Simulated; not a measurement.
## 2H-MoSSe 3 layers, 2H (AA'): dipole of the cell against applied field, fitted and tested on a withheld row

System: 2H-MoSSe 3 layers, 2H (AA'), 3 Se, 3 Mo and 3 S in the cell. Cell as run: a = 3.214, b = 3.214, c = 33.661 Å, angles 90.0, 90.0, 120.0°, 9 atoms. From the study “3-layer 2H-MoSSe (2H stacking) in a perpendicular field”.

Method: plane-wave DFT, PBE-D3(BJ), built-in PAW; response to a field along the normal, atoms held. The program's warnings: xc potential rough in thin density. Semilocal functionals give gaps that are too small, and excitons are not included. Spin-orbit coupling is left out, which matters for the bands of elements this heavy.

Results; the value marked ? is withheld:

| applied field (V/Å) | dipole of the cell (e·Å) |
| --- | --- |
| -0.1 | -0.1811 |
| 0 | ? |
| 0.1 | -0.0179 |
| 0.2 | 0.0673 |
| 0.3 | 0.1540 |

Choose a law, fit it, and give the withheld dipole of the cell (applied field = 0 V/Å).

**Law.** In a weak field the induced dipole is proportional to the field, so the points should lie on a straight line whose intercept is the permanent dipole. In symbols, p = c0 + c1 F, with dipole of the cell in e·Å.

**Fit.** Least squares on 4 rows: the means are 0.125 for F and 0.005575 for the value; the sums about the means are Sxx = 0.0875 and Sxy = 0.0731925. So c1 = Sxy/Sxx = 0.836486 and c0 = 0.005575 − c1 × 0.125 = -0.098986.

| applied field (V/Å) | computed | fit | computed − fit |
| --- | --- | --- | --- |
| -0.1 | -0.1811 | -0.18263 | 0.00153 |
| 0.1 | -0.0179 | -0.01534 | -0.00256 |
| 0.2 | 0.0673 | 0.06831 | -0.00101 |
| 0.3 | 0.1540 | 0.15196 | 0.00204 |

The slope, 0.836 e Å²/V, is the response of the cell; times 14.40 eV Å it is a polarisability volume α of 12 Å³. Over the cell's area of 8.944 Å², 4πα/A = 16.9 Å, which in a slab model is d (1 − 1/ε).

**Prediction.** At applied field = 0 V/Å the law predicts -0.09899 e·Å. The computed value is -0.1004 e·Å, 0.00141 below the prediction (1.4 % of it). The row lies between fitted rows, so this is an interpolation. The miss is smaller than the rms residual of the fit, 0.00188.

Measured cost of this study's runs, whether or not they are used above (PBE-D3(BJ), MoSeS, 9 atoms, k-mesh 18×18×1, cutoff 420 eV), all on 4 threads of Arm Neoverse N1, shared host:

| run | runs | wall time |
| --- | --- | --- |
| SCF, bands and DOS | 1 | 75 s |
| SCF and bands | 4 | 82 to 85 s each |

[Hosts, paths, dates, database ids (printed as entryN), source tags and the programs' standing remarks are cut or masked in the printed files.]

[Maps of the electrostatic potential energy from the program leave out the sawtooth potential of an applied field or a dipole correction, so their vacuum need not be flat; planar profiles and work functions include it.]
